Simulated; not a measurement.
# Cs on Ir(111): change of the work function

How does one ordered layer of Cs (fcc site) change the work function of Ir(111), and what dipole does each adsorbate carry?

Calculated with an electronic-structure code; plane-wave DFT, PBE, built-in PAW.

Most raw output is cut from this account.

### 1. The starting structure

The cell holds 4 atoms: 4 Ir. Its edges and angles: a = 2.715 Å, b = 2.715 Å, c = 24.651 Å, α = 90.0°, β = 90.0°, γ = 60.0°. Vacuum lies along c.

### 2. The clean slab

The bare slab comes first, as the zero from which every change is counted. The two lowest layers are held at bulk places and the upper ones relax. The dipole correction removes the false field that a one-sided slab makes across the periodic vacuum, so each face gets a flat vacuum level of its own.

input.yaml

```yaml
crystal:
  lattice:
    - [2.7152900398, 0.0, 0.0]
    - [1.3576450199, 2.3515101531, 0.0]
    - [0.0, 0.0, 24.6510751011]
  atoms:
    - { symbol: Ir, position: [0.0, 0.0, 0.3650956383] }
    - { symbol: Ir, position: [0.3333333333, 0.3333333333, 0.4550318794] }
    - { symbol: Ir, position: [0.6666666667, 0.6666666667, 0.5449681206] }
    - { symbol: Ir, position: [0.0, 0.0, 0.6349043617] }
kpoints:
  mp_grid: { grid: [13, 13, 1] }
hamiltonian:
  xc: pbe
scf:
  occupations: { method: fermi_dirac, width: 0.1 }
  convergence: { dr2_threshold: 1.0e-08 }
efield:
  axis: 3
  dipole_correction: true
  ramp_position: 0.97
  ramp_width: 0.06
relax:
  f_tol: 0.02
  max_steps: 60
  constraints: [{ sites: [0, 1] }]
output:
  write_potential: true
  write_density: true
  volumetric_format: npy
```

Command:

```console
$ dft run input.yaml --threads 4 --pin off --max-ram 6144MiB --backend cpu --events-out ev --progress --plain --runs-dir out
```

Run time: 8.5 s. Hardware: 4 threads of Arm Neoverse V2, shared host; peak memory 0.47 GiB.

Step by step:

```csv
step,energy less that of the first step (eV),largest force component (eV/Å)
1,0.0000,0.1219
2,0.0010,0.1867
3,-0.0008,0.0022
```

Relaxation step 2 was tried and not accepted.

Forces are held to the 6 operations that the run works with; a distortion that breaks them can't arise in this run.

The atoms that moved most (Å):

```
atom     dx     dy      dz  length
 Ir4  0.000  0.000  -0.014   0.014
```

The relaxed structure:

```xyz
4
Lattice="2.7153 0.0000 0.0000 1.3576 2.3515 0.0000 0.0000 0.0000 24.6511" Properties=species:S:1:pos:R:3
Ir    0.0000    0.0000    9.0000
Ir    1.3576    0.7838   11.2170
Ir    2.7153    1.5677   13.4316
Ir    0.0000    0.0000   15.6368
```

Numbers from this step:

```
energy at zero smearing   : -47739.4350 eV
work function, upper face : 5.495 eV
dipole along the normal   : 2.37e-4 e·Å
```

Running mean over 2.217 Å of the planar mean; the ramp of the sawtooth is left out. Table of electron's electrostatic potential energy less the Fermi level by z:

```
z (Å)  electron's electrostatic potential energy less the Fermi level (eV)
  3.5                                                                 5.50
  4.0                                                                 5.50
  4.5                                                                 5.50
  5.0                                                                 5.50
  5.5                                                                 5.48
  6.0                                                                 5.43
  6.5                                                                 5.20
  7.0                                                                 4.28
  7.5                                                                0.804
  8.0                                                                -5.47
  8.5                                                                -10.8
  9.0                                                                -12.7
  9.5                                                                -13.1
 10.0                                                                -13.3
 10.5                                                                -13.4
 11.0                                                                -13.5
 11.5                                                                -13.6
 12.0                                                                -13.6
 12.5                                                                -13.6
 13.0                                                                -13.6
 13.5                                                                -13.6
 14.0                                                                -13.6
 14.5                                                                -13.5
 15.0                                                                -13.3
 15.5                                                                -12.9
 16.0                                                                -11.7
 16.5                                                                -7.22
 17.0                                                               -0.758
 17.5                                                                 3.68
 18.0                                                                 5.05
 18.5                                                                 5.38
 19.0                                                                 5.47
 19.5                                                                 5.49
 20.0                                                                 5.49
 20.5                                                                 5.49
 21.0                                                                 5.50
 21.5                                                                 5.50
```

The relaxation took 3 steps and lowered the energy by 7.6e-4 eV; the largest force on the free atoms ends at 0.0022 eV/Å.

The work function of the upper face is 5.50 eV.

### 3. The covered slab

System of this step: Cs/Ir(111). The cell holds 17 atoms: 16 Ir and 1 Cs. Cell: a = 5.431 Å, b = 5.431 Å, c = 28.363 Å, α = 90.0°, β = 90.0°, γ = 60.0°. Vacuum lies along c.

The clean slab as it ended is repeated in the plane and the adsorbate is set on one face; the cell's size fixes the coverage, and the k-mesh shrinks with it to keep the sampling density about even. Adsorbate and upper layers relax, since the dipole depends on the height.

input.yaml

```yaml
crystal:
  lattice:
    - [5.4305800796, 0.0, 0.0]
    - [2.7152900398, 4.7030203062, 0.0]
    - [0.0, 0.0, 28.3629784499]
  atoms:
    - { symbol: Ir, position: [0.0, 0.0, 0.3173150526] }
    - { symbol: Ir, position: [0.1666666667, 0.1666666667, 0.3954812099] }
    - { symbol: Ir, position: [0.3333333333, 0.3333333333, 0.4735606542] }
    - { symbol: Ir, position: [0.0, 0.0, 0.5513111682] }
    - { symbol: Ir, position: [0.0, 0.5, 0.3173150526] }
    - { symbol: Ir, position: [0.1666666667, 0.6666666667, 0.3954812099] }
    - { symbol: Ir, position: [0.3333333333, 0.8333333333, 0.4735606542] }
    - { symbol: Ir, position: [0.0, 0.5, 0.5513111682] }
    - { symbol: Ir, position: [0.5, 0.0, 0.3173150526] }
    - { symbol: Ir, position: [0.6666666667, 0.1666666667, 0.3954812099] }
    - { symbol: Ir, position: [0.8333333333, 0.3333333333, 0.4735606542] }
    - { symbol: Ir, position: [0.5, 0.0, 0.5513111682] }
    - { symbol: Ir, position: [0.5, 0.5, 0.3173150526] }
    - { symbol: Ir, position: [0.6666666667, 0.6666666667, 0.3954812099] }
    - { symbol: Ir, position: [0.8333333333, 0.8333333333, 0.4735606542] }
    - { symbol: Ir, position: [0.5, 0.5, 0.5513111682] }
    - { symbol: Cs, position: [0.1666666667, 0.1666666667, 0.6826849474] }
kpoints:
  mp_grid: { grid: [7, 7, 1] }
hamiltonian:
  xc: pbe
scf:
  occupations: { method: fermi_dirac, width: 0.1 }
  convergence: { dr2_threshold: 1.0e-08 }
efield:
  axis: 3
  dipole_correction: true
  ramp_position: 0.97
  ramp_width: 0.06
relax:
  f_tol: 0.02
  max_steps: 60
  constraints: [{ sites: [0, 1, 4, 5, 8, 9, 12, 13] }]
output:
  bader: true
  dos: { projected: true, e_range: [-8, 4] }
  write_potential: true
  write_density: true
  volumetric_format: npy
  elf: true
```

The job ended after 4 min (4 threads; peak memory 3 GiB).

Relaxation path:

```
step  energy less that of the first step (eV)  largest force component (eV/Å)
   1                                   0.0000                          0.6616
   2                                  -0.0722                          0.6448
   3                                  -0.1910                          0.5334
   4                                  -0.2740                          0.2940
   5                                  -0.2962                          0.1216
   6                                  -0.2993                          0.0408
   7                                  -0.2996                          0.0012
```

The run keeps the 6 symmetry operations that it works with, so distortions that break them were not tested.

The atoms that moved most (Å):

```csv
atom,dx,dy,dz,length
Cs17,0.000,0.000,-0.637,0.637
Ir16,0.000,0.000,0.036,0.036
Ir15,0.000,0.000,-0.015,0.015
Ir8,0.000,0.011,0.010,0.015
Ir4,-0.010,-0.006,0.010,0.015
Ir12,0.010,-0.006,0.010,0.015
Ir3,0.001,0.000,0.010,0.010
Ir7,0.000,-0.001,0.010,0.010
```

This step gave:

| Property | Result |
| --- | --- |
| energy at zero smearing | -196630.0239 eV |
| work function, upper face | 1.540 eV |
| work function, lower face | 5.512 eV |
| dipole along the normal | 0.5607 e·Å |
| step between the vacuum levels | -3.973 eV |

Running mean over 2.217 Å of the planar mean; the ramp of the sawtooth is left out. Electron's electrostatic potential energy less the Fermi level against z:

z (Å), electron's electrostatic potential energy less the Fermi level (eV) and a bar from the least value:
```
      3.5        5.5 ##############################
      4.0        5.5 ##############################
      4.5        5.5 ##############################
      5.0        5.5 ##############################
      5.5        5.5 ##############################
      6.0        5.4 ##############################
      6.5        5.2 ##############################
      7.0        4.3 ############################
      7.5        0.8 #######################
      8.0       -5.5 #############
      8.5      -10.8 ####
      9.0      -12.7 #
      9.5      -13.1 #
     10.0      -13.3 
     10.5      -13.4 
     11.0      -13.5 
     11.5      -13.5 
     12.0      -13.5 
     12.5      -13.5 
     13.0      -13.5 
     13.5      -13.5 
     14.0      -13.4 
     14.5      -13.3 
     15.0      -13.2 #
     15.5      -12.9 #
     16.0      -11.8 ###
     16.5       -8.0 #########
     17.0       -2.7 #################
     17.5        0.1 #####################
     18.0       -0.5 #####################
     18.5       -1.7 ###################
     19.0       -2.1 ##################
     19.5       -1.6 ###################
     20.0       -0.6 ####################
     20.5        0.4 ######################
     21.0        1.0 #######################
     21.5        1.3 #######################
     22.0        1.4 #######################
     22.5        1.4 ########################
     23.0        1.5 ########################
     23.5        1.5 ########################
     24.0        1.5 ########################
     24.5        1.5 ########################
     25.0        1.5 ########################
```

The density of states has structure finer than the step of the table below, so its rows give means over 0.5 eV, whole bins alone (the curve runs from -8 to 1.98 eV). Peaks (eV: height): -3.97: 43.8, -3.58: 42.8, -3.46: 49.9, -3.28: 42.4, -2.95: 41.4, -2.08: 50.1, -1.95: 35.7.

The density of states by energy, zero at the Fermi level; means over each step:

```csv
energy (eV),density of states (states/eV a cell)
-7.5,8.73
-7.0,13.0
-6.5,17.7
-6.0,17.2
-5.5,13.7
-5.0,17.0
-4.5,14.9
-4.0,21.7
-3.5,29.2
-3.0,26.8
-2.5,15.8
-2.0,22.4
-1.5,14.8
-1.0,22.8
-0.5,18.8
0.0,18.0
0.5,23.7
1.0,18.4
1.5,10.6
```

Projected DOS per atom over height of the atomic layer and energy from the Fermi level. Layers: Ir4 Ir4 Ir4 Ir4 Cs from below.

Ten even steps from '_' (0.01 states/eV) to '@' (2.15 states/eV), each cell a mean:
```
......::::
::::::::::
++####++--
**++++++--
++====++..
**==--**__
%%==++##__
++----==__
##++++##..
==::::==__
@@====@@__
%%****%%__
####**##__
==++++==__
--====--__
==++++==__
--------__
==++++==__
==****==__
..++++..__
..++==..__
__....____
```
Columns: height of the atomic layer (Å) from 9 to 18.7 (not evenly spaced); rows upwards: energy from the Fermi level (eV) from -7.96 to 1.95.

ELF in the ca plane at fractional y = 0.167, with atoms of Ir and Cs within 0.2 Å of it. It is the smooth field of the valence electrons, not physical close to the nuclei.

Values, 8 rows by 16 columns, each cell a mean:
```
0.34 0.28 0.30 0.31 0.41 0.31 0.41 0.30 0.16 0.62 0.52 0.10 0.04 0.06 0.04 0.01
0.29 0.39 0.46 0.30 0.31 0.25 0.31 0.30 0.13 0.07 0.07 0.02 0.05 0.06 0.04 0.01
0.30 0.50 0.55 0.28 0.28 0.18 0.32 0.33 0.17 0.02 0.01 0.02 0.06 0.07 0.04 0.01
0.29 0.40 0.47 0.29 0.30 0.25 0.31 0.30 0.14 0.05 0.05 0.02 0.05 0.06 0.04 0.01
0.34 0.28 0.30 0.31 0.41 0.31 0.41 0.31 0.16 0.60 0.50 0.09 0.04 0.06 0.04 0.01
0.29 0.39 0.46 0.30 0.31 0.25 0.30 0.27 0.43 0.78 0.82 0.27 0.04 0.05 0.04 0.01
0.30 0.50 0.55 0.28 0.28 0.18 0.32 0.28 0.56 0.23 0.76 0.37 0.04 0.05 0.04 0.01
0.29 0.40 0.47 0.30 0.30 0.25 0.31 0.27 0.45 0.74 0.82 0.29 0.04 0.05 0.04 0.01
```
Columns run along c (16.0 Å, from fractional 0.32 to 0.89 of the cell), rows up along a (5.4 Å). Atoms in or near the plane, at fractional coordinates: Ir at (0.40, 0.17), Ir at (0.40, 0.67), Cs at (0.66, 0.17).

Valence density in the ca plane at fractional y = 0.167, with atoms of Ir and Cs within 0.2 Å of it. It is the smooth field of the valence electrons, not physical close to the nuclei.

Ten steps, logarithmic in the rise over the least value, from '0' (0.0 e/Å³) to '9' (8.9 e/Å³), each cell a mean:
```
64333443335665445665321123332100000000000000
64333443335665445665321011110000000000000000
44346775434554334444211000000000000000000000
33358997533333223333210000000000000000000000
33369998533332222333210000000000000000000000
33358997433333223333210000000000000000000000
54345665334554334554311000000000000000000000
64333443335665445665321011111000000000000000
64333443335665435665321123432100000000000000
44346775434554334444321245554310000000000000
33358997533333223333212355455420000000000000
33369998533332222332212454145420000000000000
33358997433333223333212355455420000000000000
54345665334554334554321245554210000000000000
```
Columns run along c (16.0 Å, from fractional 0.32 to 0.89 of the cell), rows up along a (5.4 Å). Atoms in or near the plane, at fractional coordinates: Ir at (0.40, 0.17), Ir at (0.40, 0.67), Cs at (0.66, 0.17).

Electrostatic potential energy in the ca plane at fractional y = 0.167, with atoms of Ir and Cs within 0.2 Å of it. With pseudopotentials it is smooth inside the atoms' cores, unlike the true potential.

Ten even steps from '0' (-45 eV) to '9' (10 eV), each cell a mean:
```
47898889986336886446899988788999999999999999
47898888986346886446899999999999999999999999
78885226888668998778999999999999999999999999
89850001699889999999999999999999999999999999
99840000589999999999999999999999999999999999
89851002799889999889999999999999999999999999
68885346888668998667999999999999999999999999
47898889986336886446899999999999999999999999
47898888986346887446899987778999999999999999
78885226888668998778999864446899999999999999
89850001699889999999999744544789999999999999
99840000589999999999999645554689999999999999
89851002799889999889999754544799999999999999
68885346888668998668999865456899999999999999
```
Columns run along c (16.0 Å, from fractional 0.32 to 0.89 of the cell; values clipped at the 3rd and 97th percentile), rows up along a (5.4 Å). Atoms in or near the plane, at fractional coordinates: Ir at (0.40, 0.17), Ir at (0.40, 0.67), Cs at (0.66, 0.17).

The relaxation took 7 steps and lowered the energy by 0.30 eV; the largest force on the free atoms ends at 0.0012 eV/Å.

By hand: a sheet of dipoles makes a step −p/(ε₀A) in the electron's potential. With e/ε₀ = 180.95 V·Å, p = 0.5607 e·Å and A = 25.54 Å², that is −180.95 × (0.5607) / 25.54 = -3.972 eV, and the two vacuum levels of the run differ by -3.973 eV.

The covered face has 1.54 eV, -3.96 eV against the clean one; the bare back face has moved by +0.01 eV, a measure of how thin the slab is.

### 4. Work function against coverage

This step: plane-wave DFT, PBE, built-in PAW; work function against coverage.

The runs are now put side by side.

This step gave:

```yaml
work_function_of_the_clean_face: 5.495 eV
largest_change_of_the_work_function: -3.955 eV
```

The work function of the covered face by coverage:

```csv
coverage (adsorbates/nm²),work function of the covered face (eV)
0.00,5.50
3.92,1.54
```

The dipole per adsorbate comes from the change of the cell's dipole. Coverage, by row:

```csv
coverage (1/nm²),coverage (ML),work function (eV),change (eV),"dipole per adsorbate, positive end outwards (debye)",mean height of the added atoms over the highest substrate atom (Å)
3.915,0.25,1.54,-3.955,2.689,3.053
```

### 5. The slab at 0.25 ML, atoms frozen

This step: plane-wave DFT, PBE, built-in PAW.

To see where the charge goes, the covered slab, the bare substrate and the adsorbate layer are each run at the same frozen positions and on the same grid.

input.yaml

```yaml
crystal:
  lattice:
    - [5.4305800796, 0.0, 0.0]
    - [2.7152900398, 4.7030203062, 0.0]
    - [0.0, 0.0, 28.3629784499]
  atoms:
    - { symbol: Ir, position: [0.0, 0.0, 0.3173150526] }
    - { symbol: Ir, position: [0.1666666667, 0.1666666667, 0.3954812099] }
    - { symbol: Ir, position: [0.3334150384, 0.3334150384, 0.4739181276] }
    - { symbol: Ir, position: [-0.0011894982, -0.0011894982, 0.551676468] }
    - { symbol: Ir, position: [0.0, 0.5, 0.3173150526] }
    - { symbol: Ir, position: [0.1666666667, 0.6666666667, 0.3954812099] }
    - { symbol: Ir, position: [0.3334150384, 0.8331699231, 0.4739181276] }
    - { symbol: Ir, position: [-0.0011894982, 0.5023789965, 0.551676468] }
    - { symbol: Ir, position: [0.5, 0.0, 0.3173150526] }
    - { symbol: Ir, position: [0.6666666667, 0.1666666667, 0.3954812099] }
    - { symbol: Ir, position: [0.8331699231, 0.3334150384, 0.4739181276] }
    - { symbol: Ir, position: [0.5023789965, -0.0011894982, 0.551676468] }
    - { symbol: Ir, position: [0.5, 0.5, 0.3173150526] }
    - { symbol: Ir, position: [0.6666666667, 0.6666666667, 0.3954812099] }
    - { symbol: Ir, position: [0.8333333333, 0.8333333333, 0.4730226319] }
    - { symbol: Ir, position: [0.5, 0.5, 0.5525906794] }
    - { symbol: Cs, position: [0.1666666667, 0.1666666667, 0.6602181337] }
kpoints:
  mp_grid: { grid: [7, 7, 1] }
hamiltonian:
  xc: pbe
scf:
  occupations: { method: fermi_dirac, width: 0.1 }
  convergence: { dr2_threshold: 1.0e-08 }
efield:
  axis: 3
  dipole_correction: true
  ramp_position: 0.97
  ramp_width: 0.06
output:
  write_potential: true
  write_density: true
  volumetric_format: npy
```

The job ended after 42 s (4 threads; peak memory 2.8 GiB; 2.7 min of CPU time).

Numbers from this step:

```yaml
work_function_upper_face: 1.544 eV
work_function_lower_face: 5.513 eV
dipole_along_the_normal: 0.5602 e·Å
step_between_the_vacuum_levels: -3.969 eV
```

The work function of the upper face is 1.54 eV.

### 6. The substrate of the 0.25 ML cell alone

System of this step: Cs/Ir(111), substrate alone, atoms held. The cell holds 16 atoms: 16 Ir. Cell: a = 5.431 Å, b = 5.431 Å, c = 28.363 Å, α = 90.0°, β = 90.0°, γ = 60.0°. Vacuum lies along c.

The second part, atoms unmoved.

input.yaml: that of step 5 with these lines changed.

```diff
@@ -22,3 +22,2 @@
     - { symbol: Ir, position: [0.5, 0.5, 0.5525906794] }
-    - { symbol: Cs, position: [0.1666666667, 0.1666666667, 0.6602181337] }
 kpoints:
```

Wall time 34 s (4 threads); peak memory 2.7 GiB.

Numbers from this step:

```yaml
energy_at_zero_smearing: -190957.7733 eV
work_function_upper_face: 5.518 eV
dipole_along_the_normal: -1.80e-4 e·Å
```

The work function of the upper face is 5.52 eV.

### 7. The adsorbate layer of the 0.25 ML cell alone

System of this step: Cs/Ir(111), adsorbate layer alone, atoms held. The cell holds 1 atom: 1 Cs. Its edges and angles: a = 5.431 Å, b = 5.431 Å, c = 28.363 Å, α = 90.0°, β = 90.0°, γ = 60.0°. Vacuum lies along c.

The third part; a free layer of atoms may carry a moment, so spin is on.

input.yaml, the sections that differ from step 6:

```yaml
crystal:
  lattice:
    - [5.4305800796, 0.0, 0.0]
    - [2.7152900398, 4.7030203062, 0.0]
    - [0.0, 0.0, 28.3629784499]
  atoms:
    - { symbol: Cs, position: [0.1666666667, 0.1666666667, 0.6602181337], spin: 1.0 }
magnetization:
  spin_polarized: true
# kpoints, hamiltonian, scf, efield, output: as in step 6
```

Run time: 6.1 s. Hardware: 4 threads; peak memory 0.85 GiB; 22 s of CPU time.

This step gave:

```
energy at zero smearing   : -5670.5611 eV
work function, upper face : 2.120 eV
dipole along the normal   : 9.93e-6 e·Å
```

At this spacing and smearing the free layer keeps no moment.

[end of part 1 of 2]

[Logs are printed without paths, hosts, clocks, repeated set-up lines and the standing remarks that a program may print on its own settings, such as how far it seeks lower states.]

[Hosts, paths, dates, database ids (printed as entryN), source tags and the programs' standing remarks are cut or masked in the printed files.]

[Maps of the electrostatic potential energy from the program leave out the sawtooth potential of an applied field or a dipole correction, so their vacuum need not be flat; planar profiles and work functions include it.]

[The density of states shown here was stored with 400 of the rows of the run's finer table, so its peaks can read low, often by over a quarter, or be missed, and its means over a window can be off by a tenth or more.]
